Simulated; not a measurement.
## The bismuthene monolayer under a gate

Wanted: Fermi level and gate voltage of the bismuthene monolayer as it is charged.

Program: an electronic-structure code. Level of theory: plane-wave DFT, LDA, built-in PAW. Results are calculated unless marked as measured.

**1. Starting point**

The cell holds 2 atoms: 2 Bi. Its edges and angles: a = 4.340 Å, b = 4.340 Å, c = 34.440 Å, α = 90.0°, β = 90.0°, γ = 120.0°. Vacuum lies along c.

**2. Relaxing the slab**

The starting cell is a guess, so the in-plane lattice and the atoms are relaxed first, with the slab cut off from its images along the normal.

Contents of input.yaml:

```yaml
crystal:
  lattice:
    - [4.34, 0.0, 0.0]
    - [-2.17, 3.7585502524, 0.0]
    - [0.0, 0.0, 34.4399999989]
  atoms:
    - { symbol: Bi, position: [0.6666666667, 0.3333333333, 0.474738676] }
    - { symbol: Bi, position: [0.3333333333, 0.6666666667, 0.525261324] }
  periodic: [true, true, false]
kpoints:
  mp_grid: { grid: [12, 12, 1] }
hamiltonian:
  xc: lda
scf:
  occupations: { method: fermi_dirac, width: 0.05 }
  convergence: { dr2_threshold: 1.0e-09 }
relax:
  f_tol: 0.004
  max_steps: 90
  cell: {}
output:
  write_potential: true
  write_density: true
  volumetric_format: npy
```

On the command line:

```sh
$ dft run input.yaml --threads 4 --pin off --max-ram 6144MiB --backend cpu --events-out ev --progress --plain --runs-dir out
```

Numbers of over 12 decimals in the logs are rounded to 6 here.

The program printed:

```text
Warning: relax.cell: scf.convergence.dr2_threshold = 1e-9 eV is looser than the 1.45108817173e-10 eV advised for a relaxation that steers and ends on the stress (1e-10 eV for each atom of the cell: 2, times the square of relax.cell.stress_2d_tol = 0.05 N/m over 11.7 Å (the atoms' height at the walk's start and 5 Å past either face), 4.259e-2 GPa, over a crystal's default 0.05). What an SCF threshold leaves in a stress goes as its square root, and in the free energy as the threshold itself, and one threshold admits the most on a small cell: [figures from the program's tests cut] Set scf.convergence.dr2_threshold to 1.45108817173e-10 eV or tighter. [rest of the remark cut]
Engine: dft, aarch64-unknown-linux-gnu
Pseudopotentials: kind: paw
Pseudopotential: Bi, paw, valence charge 15, recommended cutoff 420 eV (normal), Bi.paw
Functional definition: SPW92
  exchange = slater_x
  correlation = pw_c
Crystal: 2 atoms, lattice volume = 561.789 Å³
Basis set: ecut = 420 eV, 11089 PW (Γ)
Bands: 19, of which v1, the nominal top of the filled ones, is band 15 counted from 1 (14 counted from 0)
Symmetry: 12 space group operations
Space group: P-3m1 (ITA 164), of the structure as read, at distance tolerance 8.3e-5 Å
k-points: 19 of 144
Non-local potential: Bi, projectors of the file, l = 0: 2, l = 1: 2, l = 2: 2, l = 3: 2
PAW form: soft (Blöchl's): semilocal exchange-correlation on the pseudo side does not see the compensation charge
PAW frozen core: Bi, regenerated for the run's functional, and the local potential with it (the file was generated under x = pbe(κ = 0.804, μ = 0.219515), c = pbe(β = 0.066725))
PAW one-centre angular grid: Bi, 590 points (default); XC on 64 Gauss nodes
Initial density: superposition of atomic densities (neutral atoms: chi_scale 0, normalization atom), corrected by the library's trained network
Initial wavefunctions: pseudopotential atomic-orbital guess
Functional: x = slater, c = lda
SCF iter   1: F=—  HF=-24171.135792 eV  |F-HF|=—  |Δ(HF+E_count)|=         —  Δρ=1.09e-3  dr2=5.37e-3  ethr=1.77e-3  ⟨swp⟩=13.7  Hψ=3058  notcnv=0
preconditioner: auto → Resta (q_TF=auto, 1.674 Å⁻¹)  ε∞=1.4  [insulator: Δε(μ)=0.544 eV  Ē_g=6.618 eV  σ=0.050 eV  W_gap=0.99  n_scr=24 (ndim 8)  ℏωp=4.4 eV  f_vac=0.813  D(μ)=0.00/eV (n_scr^D=0)  ε∞_Penn≈1.4  vacuum switching on, ρ_ref=3.2e-3 e/Å³]
SCF iter   2: F=—  HF=-24171.136007 eV  |F-HF|=—  |Δ(HF+E_count)|=   2.15e-4  Δρ=4.52e-4  dr2=8.91e-4  ethr=1.79e-5  ⟨swp⟩=3.7  Hψ=1032  notcnv=0
SCF iter   3: F=—  HF=-24171.137344 eV  |F-HF|=—  |Δ(HF+E_count)|=   1.34e-3  Δρ=8.78e-5  dr2=3.97e-5  ethr=2.97e-6  ⟨swp⟩=3.8  Hψ=696  notcnv=0
SCF iter   4: F=—  HF=-24171.137420 eV  |F-HF|=—  |Δ(HF+E_count)|=   7.68e-5  Δρ=1.45e-5  dr2=1.72e-6  ethr=1.32e-7  ⟨swp⟩=2.9  Hψ=790  notcnv=0
SCF iter   5: F=—  HF=-24171.137492 eV  |F-HF|=—  |Δ(HF+E_count)|=   7.16e-5  Δρ=2.64e-6  dr2=1.01e-7  ethr=5.72e-9  ⟨swp⟩=3.1  Hψ=704  notcnv=0
SCF iter   6: F=—  HF=-24171.137492 eV  |F-HF|=—  |Δ(HF+E_count)|=   7.62e-8  Δρ=1.09e-6  dr2=1.11e-8  ethr=3.35e-10  ⟨swp⟩=3.0  Hψ=704  notcnv=0
SCF iter   7: F=-24171.137492 eV  HF=-24171.137492 eV  |F-HF|=1.68e-9  |Δ(HF+E_count)|=   1.91e-8  Δρ=2.65e-7  dr2=5.64e-10  ethr=3.33e-12  ⟨swp⟩=10.1  Hψ=3305  notcnv=0
SCF 1 converged in 7 iterations: F = -24171.137492 eV  dr2 = 5.64e-10
  greatest PAW one-centre occupation: 0.988 electrons in one spin orbital (limit 2), on the Bi atom at site 1 (counted from 0), in its partial waves of l = 2
relax step   1: F+E_penalty+E_count = -24171.13749211 eV  Δ(F+E_penalty+E_count) = +0.000e0 eV  max|allowed force component| = 5.905e-1 eV/Å  Δτ_max = 0.0000 Å  P = -1.483 N/m  Ω = 561.789 Å³  fix = [c, alpha, beta]  reactions: c -0.000 N/m  (7 SCF iters, accepted)
Crystal: 2 atoms, lattice volume = 550.831 Å³
Basis set: ecut = 420 eV, 10717 PW (Γ)
Initial density: handed on by an earlier stage of this run
Initial wavefunctions: those handed on with the density
iter 1 solved again at ethr=7.45e-5 eV; its pass at ethr=3.10e-3 eV (dr2=2.23e-2 eV) is discarded
SCF iter   1: F=—  HF=-24171.130610 eV  |F-HF|=—  |Δ(HF+E_count)|=         —  Δρ=1.57e-3  dr2=2.09e-2  ethr=7.45e-5  ⟨swp⟩=2.3  Hψ=3029  notcnv=0
preconditioner: auto → Resta (q_TF=auto, 1.680 Å⁻¹)  ε∞=1.4  [insulator: Δε(μ)=0.578 eV  Ē_g=7.037 eV  σ=0.050 eV  W_gap=0.99  n_scr=18 (ndim 8)  ℏωp=4.5 eV  f_vac=0.819  D(μ)=0.00/eV (n_scr^D=0)  ε∞_Penn≈1.4  vacuum switching on, ρ_ref=3.6e-3 e/Å³]
SCF iter   2: F=—  HF=-24171.123652 eV  |F-HF|=—  |Δ(HF+E_count)|=   6.96e-3  Δρ=7.84e-4  dr2=1.89e-3  ethr=6.95e-5  ⟨swp⟩=2.6  Hψ=719  notcnv=0
SCF iter   3: F=—  HF=-24171.123048 eV  |F-HF|=—  |Δ(HF+E_count)|=   6.04e-4  Δρ=2.66e-4  dr2=2.93e-4  ethr=6.30e-6  ⟨swp⟩=2.4  Hψ=688  notcnv=0
SCF iter   4: F=—  HF=-24171.122985 eV  |F-HF|=—  |Δ(HF+E_count)|=   6.32e-5  Δρ=2.47e-5  dr2=2.68e-6  ethr=9.75e-7  ⟨swp⟩=3.4  Hψ=711  notcnv=0
SCF iter   5: F=—  HF=-24171.123091 eV  |F-HF|=—  |Δ(HF+E_count)|=   1.06e-4  Δρ=4.75e-6  dr2=1.42e-7  ethr=8.94e-9  ⟨swp⟩=3.1  Hψ=747  notcnv=0
SCF iter   6: F=—  HF=-24171.123091 eV  |F-HF|=—  |Δ(HF+E_count)|=   9.58e-8  Δρ=8.71e-7  dr2=4.30e-9  ethr=4.73e-10  ⟨swp⟩=3.2  Hψ=696  notcnv=0
SCF iter   7: F=-24171.123091 eV  HF=-24171.123091 eV  |F-HF|=2.62e-10  |Δ(HF+E_count)|=   2.48e-9  Δρ=1.83e-7  dr2=3.25e-10  ethr=3.33e-12  ⟨swp⟩=13.1  Hψ=3283  notcnv=0
SCF 2 converged in 7 iterations: F = -24171.123091 eV  dr2 = 3.25e-10
relax step   2: F+E_penalty+E_count = -24171.12309119 eV  Δ(F+E_penalty+E_count) = +1.440e-2 eV  max|allowed force component| = 9.717e-1 eV/Å  Δτ_max = 0.0890 Å  P = +0.223 N/m  Ω = 550.831 Å³  energy of the carried Pulay correction = +1.918e-4 eV  fix = [c, alpha, beta]  (7 SCF iters, rejected (line search))
Crystal: 2 atoms, lattice volume = 549.663 Å³
Basis set: ecut = 420 eV, 10705 PW (Γ)
iter 1 solved again at ethr=3.34e-5 eV; its pass at ethr=3.10e-3 eV (dr2=1.00e-2 eV) is discarded
SCF iter   1: F=—  HF=-24171.183689 eV  |F-HF|=—  |Δ(HF+E_count)|=         —  Δρ=1.10e-3  dr2=1.07e-2  ethr=3.34e-5  ⟨swp⟩=2.7  Hψ=2818  notcnv=0
preconditioner: auto → Resta (q_TF=auto, 1.680 Å⁻¹)  ε∞=1.4  [insulator: Δε(μ)=0.562 eV  Ē_g=6.753 eV  σ=0.050 eV  W_gap=0.99  n_scr=18 (ndim 8)  ℏωp=4.5 eV  f_vac=0.814  D(μ)=0.00/eV (n_scr^D=0)  ε∞_Penn≈1.4  vacuum switching on, ρ_ref=3.3e-3 e/Å³]
SCF iter   2: F=—  HF=-24171.180157 eV  |F-HF|=—  |Δ(HF+E_count)|=   3.53e-3  Δρ=5.34e-4  dr2=8.54e-4  ethr=3.34e-5  ⟨swp⟩=2.2  Hψ=730  notcnv=0
SCF iter   3: F=—  HF=-24171.179925 eV  |F-HF|=—  |Δ(HF+E_count)|=   2.32e-4  Δρ=2.18e-4  dr2=1.62e-4  ethr=2.85e-6  ⟨swp⟩=2.8  Hψ=652  notcnv=0
SCF iter   4: F=—  HF=-24171.179894 eV  |F-HF|=—  |Δ(HF+E_count)|=   3.14e-5  Δρ=1.76e-5  dr2=2.11e-6  ethr=5.40e-7  ⟨swp⟩=2.7  Hψ=597  notcnv=0
SCF iter   5: F=—  HF=-24171.179986 eV  |F-HF|=—  |Δ(HF+E_count)|=   9.30e-5  Δρ=4.03e-6  dr2=1.01e-7  ethr=7.02e-9  ⟨swp⟩=3.1  Hψ=744  notcnv=0
SCF iter   6: F=—  HF=-24171.179987 eV  |F-HF|=—  |Δ(HF+E_count)|=   4.16e-8  Δρ=7.69e-7  dr2=3.00e-9  ethr=3.35e-10  ⟨swp⟩=3.2  Hψ=715  notcnv=0
SCF iter   7: F=-24171.179987 eV  HF=-24171.179987 eV  |F-HF|=1.38e-10  |Δ(HF+E_count)|=   1.54e-9  Δρ=1.20e-7  dr2=9.31e-11  ethr=3.33e-12  ⟨swp⟩=12.2  Hψ=3011  notcnv=0
SCF 3 converged in 7 iterations: F = -24171.179987 eV  dr2 = 9.31e-11
relax step   3: F+E_penalty+E_count = -24171.17998654 eV  Δ(F+E_penalty+E_count) = -4.249e-2 eV  max|allowed force component| = 2.835e-2 eV/Å  Δτ_max = 0.0283 Å  P = -0.706 N/m  Ω = 549.663 Å³  energy of the carried Pulay correction = +2.125e-4 eV  fix = [c, alpha, beta]  reactions: c -0.000 N/m  (7 SCF iters, accepted)
[...]
relax step   4: F+E_penalty+E_count = -24171.19377349 eV  Δ(F+E_penalty+E_count) = -1.379e-2 eV  max|allowed force component| = 1.194e-1 eV/Å  Δτ_max = 0.0225 Å  P = -0.177 N/m  Ω = 529.123 Å³  energy of the carried Pulay correction = +5.831e-4 eV  fix = [c, alpha, beta]  reactions: c -0.000 N/m  (7 SCF iters, accepted)
[...]
relax step   5: F+E_penalty+E_count = -24171.19478492 eV  Δ(F+E_penalty+E_count) = -1.011e-3 eV  max|allowed force component| = 3.755e-3 eV/Å  Δτ_max = 0.0056 Å  P = -0.017 N/m  Ω = 527.514 Å³  energy of the carried Pulay correction = +6.128e-4 eV  fix = [c, alpha, beta]  reactions: c -0.000 N/m  (6 SCF iters, accepted)
Initial wavefunctions: pseudopotential atomic-orbital guess (no wavefunctions were taken with the density)
iter 1 solved again at ethr=1.26e-7 eV; its pass at ethr=3.10e-3 eV (dr2=3.77e-5 eV) is discarded
SCF iter   1: F=—  HF=-24171.194278 eV  |F-HF|=—  |Δ(HF+E_count)|=         —  Δρ=2.65e-5  dr2=7.11e-7  ethr=1.26e-7  ⟨swp⟩=6.9  Hψ=4850  notcnv=0
preconditioner: auto → Resta (q_TF=auto, 1.692 Å⁻¹)  ε∞=1.5  [insulator: Δε(μ)=0.571 eV  Ē_g=6.810 eV  σ=0.050 eV  W_gap=0.99  n_scr=18 (ndim 8)  ℏωp=4.6 eV  f_vac=0.813  D(μ)=0.00/eV (n_scr^D=0)  ε∞_Penn≈1.5  vacuum switching on, ρ_ref=3.4e-3 e/Å³]
SCF iter   2: F=—  HF=-24171.194144 eV  |F-HF|=—  |Δ(HF+E_count)|=   1.34e-4  Δρ=1.25e-5  dr2=1.37e-7  ethr=2.37e-9  ⟨swp⟩=2.4  Hψ=712  notcnv=0
SCF iter   3: F=—  HF=-24171.194144 eV  |F-HF|=—  |Δ(HF+E_count)|=   9.48e-9  Δρ=1.97e-6  dr2=4.04e-9  ethr=4.57e-10  ⟨swp⟩=2.4  Hψ=558  notcnv=0
SCF iter   4: F=-24171.194144 eV  HF=-24171.194144 eV  |F-HF|=7.28e-12  |Δ(HF+E_count)|=  3.27e-11  Δρ=1.54e-7  dr2=4.65e-11  ethr=3.33e-12  ⟨swp⟩=17.9  Hψ=3621  notcnv=0
SCF 6 converged in 4 iterations: F = -24171.194144 eV  dr2 = 4.65e-11
relax step   6: F+E_penalty+E_count = -24171.19414369 eV  Δ(F+E_penalty+E_count) = +6.412e-4 eV  max|allowed force component| = 3.551e-3 eV/Å  Δτ_max = 0.0000 Å  P = -0.017 N/m  Ω = 527.514 Å³  fix = [c, alpha, beta]  reactions: c -0.000 N/m  stress off target by 1.67e-2 N/m on what of the cell is left free  SCF on the basis re-selected at this cell (its energy is not comparable with the rows above)  (4 SCF iters)
basis re-selected at this cell: Δ(F+E_penalty+E_count) = +6.412e-4 eV, ΔP = +0.000 N/m vs the last step (what re-selecting the basis moved, of the pressure what is left beyond the Pulay correction that the steps carried, after the strain that the cell walked since its last selection, with what the two solves' SCF thresholds leave and, on support functions, any second-order correction that the steps lacked; it is no m [...]
WARN: The output density's exchange-correlation potential varies sharply where the density is thin. Do not read a vacuum level from v_tot or v_xc, or from such a field of the output density. On a cell that repeats whose density bears no net charge and no dipole along the vacuum's axis use v_es (v_loc + v_h of the components); under efield.dipole_correction with no amplitude use v_es + v_field, which holds any externa [...]
SCF converged after 4 iterations
Free energy (F): -24171.194144 eV
Harris-Foulkes:  -24171.194144 eV  (|F-HF|=7.28e-12)
Internal energy: -24171.194090 eV  (E = F + TS)
E sigma→0 (E₀):  -24171.194117 eV
Entropy (-TS):   -0.000054 eV (-0.027 meV/atom)
Fermi energy:    -3.978206 eV
--- Per-component energies (eV) ---
  E_band       = -632.345236
  E_kinetic    = 607.584195
  E_local      = -42800.160111  (includes V_loc(G=0)·N_el)
  E_nonlocal   = 1126.080715
  E_hartree    = 20650.331338
  E_xc         = -300.120478
  E_vxc        = -288.216981  (∫ρ·V_xc dr)
  E_paw        = -20705.968534  (= ΣΔE_a)
  E_vpaw       = -578.294722  (= ΣTr[D̂ρ^β])
  E_aug_tail   = -0.001050  (compensation charges beyond the density's cutoff)
  E_ewald      = 17251.069604
  E_core_change = -0.009770  (= ΣΔE_core)
  E_smearing   = -0.000054  (= −TS)
  E_closure    = 0.000000  (closes the sum)
  Σ components = -24171.194144   (vs F -24171.194144, Δ=0.00e0)
--- Forces (eV/Å), atoms counted from 1 ---
  atom   1  Bi     0.00000000    -0.00000000     0.00355072
  atom   2  Bi     0.00000000     0.00000000    -0.00355072
  max |Σ_I F_I| component: 9.25e-18 eV/Å
--- 2D stress c σ (N/m, compression-positive) ---
       -0.016731      -0.000000      -0.000000
       -0.000000      -0.016731      -0.000000
       -0.000000      -0.000000      -0.000000
  P = ½ c Tr σ = -0.0167 N/m
--- Band table (eV; the first three rows and the last of 19) ---
  k-point 0: bands = [... 11 lower, -12.9265, -5.3740, -4.2786, -4.2786, -3.7073, -1.6545, -1.6545, -0.4445]
  k-point 1: bands = [... 11 lower, -12.9424, -5.3422, -5.1762, -4.4516, -2.9754, -1.9786, -1.5112, -0.3432]
  k-point 2: bands = [... 11 lower, -13.0089, -6.2135, -5.2852, -4.8374, -3.0918, -1.7414, -1.2427, -0.1110]
  k-point 18: bands = [... 11 lower, -14.7428, -7.8722, -6.5431, -6.5431, -3.1963, -1.2823, -1.2823, 1.7228]
  the weakly bound empty levels are not read free of the cell's end (no_gap_told)
--- Relaxed structure (5 steps of the walk, 4 accepted, 1 SCFs on fresh bases) ---
  F+E_penalty+E_count = -24171.19414369 eV   max|allowed force component| = 3.551e-3 eV/Å   (the final SCF, on the basis selected at the relaxed cell)
  cell:  # Å, volume = 527.5140 Å³
    - [4.205524, 0.0, 0]
    - [-2.102762, 3.642091, 0]
    - [0, 0, 34.4399999989]
  atoms:
    - { symbol: Bi, position: [0.666667, 0.333333, 0.475073] }
    - { symbol: Bi, position: [0.333333, 0.666667, 0.524927] }
```

Elapsed: 18 s, on 4 threads of Arm Neoverse V1, shared host; peak memory 0.76 GiB; 71 s of CPU time.

Relaxation path:

```
step  energy less that of the first step (eV)  largest force component (eV/Å)  volume (Å³)
   1                                   0.0000                          0.5905       561.79
   2                                   0.0144                          0.9717       550.83
   3                                  -0.0425                          0.0283       549.66
   4                                  -0.0563                          0.1194       529.12
   5                                  -0.0573                          0.0038       527.51
  6*                                  -0.0567                          0.0036       527.51
```

Relaxation steps marked * repeat the geometry before them on a plane-wave basis chosen anew for their cell, so energy and pressure can jump there. Relaxation step 2 was tried and not accepted.

The run keeps the 12 symmetry operations that it works with, so distortions that break them were not tested.

```
cell as run  before  after  change
      a (Å)   4.340  4.206  -3.1 %
      b (Å)   4.340  4.206  -3.1 %
```

The atoms that moved most (Å, along periodic axes as changes of fractional coordinates times the final cell, across vacuum about the mean position):

```
atom     dx     dy      dz  length
 Bi1  0.000  0.000   0.012   0.012
 Bi2  0.000  0.000  -0.012   0.012
```

Final coordinates:

```cif
data_structure
_symmetry_space_group_name_H-M 'P 1'
_symmetry_Int_Tables_number 1
_cell_length_a 4.2055
_cell_length_b 4.2055
_cell_length_c 34.4400
_cell_angle_alpha 90.000
_cell_angle_beta 90.000
_cell_angle_gamma 120.000
_cell_volume 527.51
loop_
_atom_site_label
_atom_site_type_symbol
_atom_site_fract_x
_atom_site_fract_y
_atom_site_fract_z
_atom_site_occupancy
Bi1 Bi 0.66667 0.33333 0.47507 1
Bi2 Bi 0.33333 0.66667 0.52493 1
```

The lattice constant a goes from 4.340 to 4.206 Å.

(Continued in part 2 of 3.)

[Logs are printed without paths, hosts, clocks, repeated set-up lines and the standing remarks that a program may print on its own settings, such as how far it seeks lower states.]

[Hosts, paths, dates, database ids (printed as entryN), source tags and the programs' standing remarks are cut or masked in the printed files.]

[Maps of the electrostatic potential energy from the program leave out the sawtooth potential of an applied field or a dipole correction, so their vacuum need not be flat; planar profiles and work functions include it.]
